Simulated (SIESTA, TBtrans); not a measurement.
# Green-function transport: 17 atomic layers of GaAs(001), As-terminated, between Au(100) leads (relaxed at zero bias, lead layers held), part 3 of 3

Which level of theory is enough for the transmission of 17 atomic layers of GaAs(001), As-terminated, between Au(100) leads (relaxed at zero bias, lead layers held)? The current runs along the third cell vector; the first and last atoms are layers of the leads.

SIESTA 5.4.2 and TBtrans 5.4.2; PBE, numerical atomic orbitals (DZP), PseudoDojo norm-conserving files converted to PSML; other levels are named step by step (the session's first sound run).

So far, conductance (G₀): step 5 (T(E) at 0 V, case PBE, DZP, periodic) 0.0152. Also open channels of the lead: step 5 1.92.

**6. Self-consistent junction, 0 V, case basis SZP**

This step: PBE, numerical atomic orbitals (SZP), PseudoDojo norm-conserving files converted to PSML; periodic run of the junction (SIESTA 5.4.2).

Changed here: basis SZP. A smaller basis is cheaper as a rule and a larger one more complete; the conductance shows what that is worth. The electrode was run again at this level first.

Input file DEV.fdf:

```
SystemLabel DEV
NumberOfAtoms 43
NumberOfSpecies 3
%block ChemicalSpeciesLabel
  1 79 Au
  2 33 As
  3 31 Ga
%endblock ChemicalSpeciesLabel
LatticeConstant 1.0 Ang
%block LatticeVectors
  4.170000 0.000000 0.000000
  0.000000 4.170000 0.000000
  0.000000 0.000000 50.695867
%endblock LatticeVectors
AtomicCoordinatesFormat Ang
%block AtomicCoordinatesAndAtomicSpecies
  0.000000 0.000000 1.042500 1
  2.085000 2.085000 1.042500 1
  2.085000 0.000000 3.127500 1
  0.000000 2.085000 3.127500 1
  0.000000 0.000000 5.212500 1
  2.085000 2.085000 5.212500 1
  2.085000 0.000000 7.297500 1
  0.000000 2.085000 7.297500 1
  -0.000000 0.000000 9.320625 1
  2.085000 2.085000 9.307146 1
  2.085000 -0.000000 11.218546 1
  -0.000000 2.085000 11.552223 1
  0.000000 -0.000000 13.155672 2
  2.085000 -0.000000 14.568672 3
  2.085000 2.085000 15.926591 2
  -0.000000 2.085000 17.322482 3
  0.000000 -0.000000 18.706589 2
  2.085000 -0.000000 20.105572 3
  2.085000 2.085000 21.506542 2
  -0.000000 2.085000 22.908579 3
  -0.000000 -0.000000 24.312873 2
  2.085000 -0.000000 25.713131 3
  2.085000 2.085000 27.117141 2
  0.000000 2.085000 28.513604 3
  0.000000 -0.000000 29.911820 2
  2.085000 0.000000 31.292605 3
  2.085000 2.085000 32.681597 2
  -0.000000 2.085000 34.044703 3
  0.000000 0.000000 35.459712 2
  2.085000 -0.000000 37.063965 1
  0.000000 2.085000 37.390297 1
  0.000000 -0.000000 39.308042 1
  2.085000 2.085000 39.326824 1
  2.085000 0.000000 41.355644 1
  -0.000000 2.085000 41.363457 1
  0.000000 0.000000 43.398367 1
  2.085000 2.085000 43.398367 1
  2.085000 0.000000 45.483367 1
  0.000000 2.085000 45.483367 1
  0.000000 0.000000 47.568367 1
  2.085000 2.085000 47.568367 1
  2.085000 0.000000 49.653367 1
  0.000000 2.085000 49.653367 1
%endblock AtomicCoordinatesAndAtomicSpecies
XC.Functional GGA
XC.Authors PBE
PAO.BasisSize SZP
PAO.EnergyShift 0.01 Ry
PAO.SplitNorm 0.15
Mesh.Cutoff 300 Ry
ElectronicTemperature 300 K
Spin non-polarized
MaxSCFIterations 200
SCF.MustConverge true
SCF.DM.Tolerance 0.0001
SCF.H.Tolerance 0.001 eV
SCF.Mixer.Method Pulay
SCF.Mixer.Weight 0.05
SCF.Mixer.History 10
WriteMullikenPop 1
%block kgrid.MonkhorstPack
  6 0 0 0.0
  0 6 0 0.0
  0 0 2 0.0
%endblock kgrid.MonkhorstPack
%block TS.Elecs
  Left
  Right
%endblock TS.Elecs
%block TS.Elec.Left
  HS ELEC.TSHS
  DM-init bulk
  chemical-potential Left
  semi-inf-direction -A3
  electrode-position 1
  bulk true
  Eta 0.0001 eV
  Out-of-core true
  tbt.Out-of-core false
%endblock TS.Elec.Left
%block TS.Elec.Right
  HS ELEC.TSHS
  DM-init bulk
  chemical-potential Right
  semi-inf-direction +A3
  electrode-position end -1
  bulk true
  Eta 0.0001 eV
  Out-of-core true
  tbt.Out-of-core false
%endblock TS.Elec.Right
%block TS.ChemPots
  Left
  Right
%endblock TS.ChemPots
%block TS.ChemPot.Left
  mu V/2
  contour.eq
    begin
      C-Left
      T-Left
    end
%endblock TS.ChemPot.Left
%block TS.Contour.C-Left
  part circle
  from -130.0 eV + V/2 to -10 kT + V/2
  points 40
  method g-legendre
%endblock TS.Contour.C-Left
%block TS.Contour.T-Left
  part tail
  from prev to inf
  points 10
  method g-fermi
%endblock TS.Contour.T-Left
%block TS.ChemPot.Right
  mu -V/2
  contour.eq
    begin
      C-Right
      T-Right
    end
%endblock TS.ChemPot.Right
%block TS.Contour.C-Right
  part circle
  from -130.0 eV - V/2 to -10 kT - V/2
  points 40
  method g-legendre
%endblock TS.Contour.C-Right
%block TS.Contour.T-Right
  part tail
  from prev to inf
  points 10
  method g-fermi
%endblock TS.Contour.T-Right
TS.Elecs.Neglect.Principal true
TS.Contours.Eq.Pole 2.5 eV
%block TS.Contours.nEq
  neq
%endblock TS.Contours.nEq
%block TS.Contour.nEq.neq
  part line
  from -|V|/2 - 5 kT to |V|/2 + 5 kT
  delta 0.02 eV
  method mid-rule
%endblock TS.Contour.nEq.neq
Diag.ParallelOverK true
SaveElectrostaticPotential true
DM.UseSaveDM true
SolutionMethod diagon
TS.HS.Save true
```

On the command line:

```bash
> OMP_NUM_THREADS=1 mpirun -n 4 siesta DEV.fdf > szp.scf0.out
```

Output:

```text
[...]
initatomlists: Number of atoms, orbitals, and projectors:     43   576   956
siesta: k-grid: Number of k-points = 46
Attempting to read DM from file... Failed...
InitMesh: MESH = 48 x 48 x 540 = 1244160
[...]
iscf     Eharris(eV)        E_KS(eV)     FreeEng(eV)     dDmax    Ef(eV) dHmax(eV)
[...]
scf:   28  -147411.383294  -147411.383294  -147411.402972  0.000015 -2.532733  0.001113
   scf:   29  -147411.383294  -147411.383294  -147411.402972  0.000031 -2.532701  0.001104
   scf:   30  -147411.383295  -147411.383294  -147411.402973  0.000023 -2.532710  0.001076
   scf:   31  -147411.383294  -147411.383294  -147411.402973  0.000022 -2.532735  0.000582
[...]
SCF Convergence by DM+H criterion
max |DM_out - DM_in|         :     0.0000218694
max |H_out - H_in|      (eV) :     0.0005824991
SCF cycle converged after 31 iterations
siesta:         Total = -147411.383294
siesta:         Fermi =      -2.532735
Job completed
```

Run time: 5.2 min. Hardware: 4 MPI ranks of Arm Neoverse V2, shared host; peak memory 1.5 GiB.

Numbers from this step:

* free energy: -147411.4030 eV
* Fermi energy: -2.533 eV
* orbitals: 576
* lead step: -0.02925 eV

Counted from each run's Fermi level, the end layer's on-site energies lie 0.029 eV from those of the bulk electrode, a small step on average. The largest force on an atom between the electrode layers is 0.77 eV/Å.

**7. Transmission at zero bias, case basis SZP**

This step: PBE, numerical atomic orbitals (SZP), PseudoDojo norm-conserving files converted to PSML; Hamiltonian of the periodic cell between leads' self-energies (TBtrans 5.4.2).

Input file TBT.fdf:

```
TS.Voltage 0 eV
TBT.HS DEV.TSHS
%block TBT.k
  12 0 0 0.0
  0 12 0 0.0
  0 0 1 0.0
%endblock TBT.k
%block TBT.Contour.line
  from -1.02 eV to 1.02 eV
  delta 0.04 eV
  method mid-rule
%endblock TBT.Contour.line
TBT.T.Bulk true
TBT.DOS.Gf true
TBT.T.Eig 0
TBT.Elecs.Eta 0.0001 eV
%include DEV.fdf
```

On the command line:

```bash
> OMP_NUM_THREADS=1 mpirun -n 4 tbtrans TBT.fdf > szp.tbt0.out
```

Output:

```text
[set-up: chosen lines alone; mixer, timer, moment and ruler lines and repeats of a warning are left out throughout]
                           *  WELCOME TO TBtrans  *
reinit: Reading from file TBT.fdf
reinit: System Label: DEV
tbt: Number of transport k-points = 74
tbt: Electronic temperature (reference)             =  300.0000 K
tbt: No applied bias
tbt:           >> Electrodes <<
tbt: >> Left
tbt:   Chemical shift                               =    0.000000 eV
tbt:   Electronic temperature                       =  300.000000 K
[...]
tbt:   Electronic temperature                       =  300.000000 K
tbt:   Electrode self-energy imaginary Eta          =  0.1000E-03 eV
ts:              >> TBtrans contour <<
 Left principal cell is perfect!
 Right principal cell is perfect!
Region (27): [A]-device
  [ 9 -- 35 ]
  [ 1 -- 8 ]
  [ 9 -- 14 ]
  [ 36 -- 43 ]
  [ 29 -- 35 ]
Region (5): [TRI] device region
tbt: [memory] sum of electrode and sparse: 9.629 MB
tbt: Estimated file size of DEV.TBT.nc: 8.345 MB
[...]
Currents (ensure entire Fermi function window):
Left -> Right, V [V] / I [A]:  0.00000     V /  0.00000     A
Left -> Right, V [V] / P [W]:  0.00000     V /  0.00000     W
```

The job ended after 1.9 min (4 MPI ranks; peak memory 0.21 GiB).

Numbers from this step:

- transmission at the Fermi level: 0.01203
- open channels of the lead: 1.868
- conductance: 0.01274 G₀
- conductance per area: 5.68e12 S/m²

One spin. Table of transmission by energy, zero at the Fermi level:

```tsv
energy (eV)	transmission
-1.000	0.0888
-0.960	0.113
-0.920	0.112
-0.800	0.0462
-0.720	0.0341
-0.600	0.0126
-0.520	0.00940
-0.440	0.00898
-0.320	0.0118
-0.240	0.0338
-0.160	0.0209
-0.040	0.0119
0.000	0.0120
0.040	0.0142
0.160	0.0150
0.240	0.0201
0.320	0.0271
0.440	0.0356
0.520	0.0387
0.600	0.0513
0.720	0.0902
0.800	0.112
0.920	0.143
1.000	0.187
```

The conductance is 0.0127 G0, 16 % under that of the case PBE, DZP, periodic. A single transverse k-point gives 56 % of T at the Fermi level, so the value hangs on the mesh. Per area that is a resistance of 0.176 Ω µm².

**8. Levels compared**

This step: transmission of one junction over levels of basis, functional and code, with cost (SIESTA post-processed).

The levels are set side by side. They share one geometry, unless a row names other leads, so they differ by the settings that each row names.

Times from shared hosts. Ladder, by row:

```tsv
level	program	T at E_F, sum over listed spins	conductance (G0)	r.m.s. of T(E) from the first row	core-minutes, all zero-bias steps
PBE, DZP, periodic	TBtrans	0.01444	0.01518	0	68.85
basis SZP	TBtrans	0.01203	0.01274	0.01337	28.55
```

1e-10 stands for smaller values and for energies where a level's lead has no channel. Table of transmission by energy, zero at the Fermi level:

```tsv
energy (eV)	PBE, DZP, periodic	basis SZP
-1.000	0.138	0.0888
-0.920	0.114	0.112
-0.800	0.0496	0.0462
-0.720	0.0353	0.0341
-0.600	0.0128	0.0126
-0.520	0.00983	0.00940
-0.440	0.00891	0.00898
-0.320	0.0123	0.0118
-0.240	0.0306	0.0338
-0.160	0.0194	0.0209
-0.120	0.0318	0.0189
-0.040	0.0141	0.0119
0.000	0.0144	0.0120
0.040	0.0157	0.0142
0.160	0.0221	0.0150
0.240	0.0313	0.0201
0.320	0.0352	0.0271
0.440	0.0388	0.0356
0.520	0.0469	0.0387
0.600	0.0654	0.0513
0.720	0.103	0.0902
0.800	0.118	0.112
0.920	0.155	0.143
1.000	0.205	0.187
```

**9. What came out**

```yaml
conductance_pbe_dzp_periodic: 0.0152 G₀
conductance_basis_szp: 0.0127 G₀
largest_force_component_left_on_a_free_atom_in_the_relaxation_shown_at_its_settings: 0.0887 eV/Å
```

**Reading.** The conductance is 0.0152 G0 by PBE, DZP, periodic and spans 0.0127 (basis SZP) to 0.0152 G0 (PBE, DZP, periodic) over the 2 levels of the ladder counted here; side tests aren't counted. So the choice matters moderately. In the case PBE, DZP, periodic the junction passes 0.79 % of what the lead's channels allow. Among rungs that give a conductance the cost spans 29 to 69 core-minutes on shared hosts, where costs within about 30 % count as alike and the number of cycles enters too; no other level comes within 10 % of the conductance by PBE, DZP, periodic. In the case basis SZP T(E) doesn't run one way near the Fermi level; it lies from 0.012 to 0.014 within 0.08 eV. The transverse mesh and the energy step were not refined, so the conductance is not shown to be converged. The barrier is strained to the lead's lattice, with one termination and registry; semilocal functionals give it too small a gap. Spin-orbit coupling is left out. Of the session's 8 records, 1 is not shown: repeated electrode runs and relaxations, cycles of the same form as earlier ones, some side tests of settings, or summaries that rest on unsound runs.

[Logs are printed without paths, hosts, clocks, repeated set-up lines and the standing remarks that a program may print on its own settings, such as how far it seeks lower states.]

[Hosts, paths, dates, database ids (printed as entryN), source tags and the programs' standing remarks are cut or masked in the printed files.]

[The hand estimate by Mott's formula is printed only where it lies within 25 % of the full integral.]
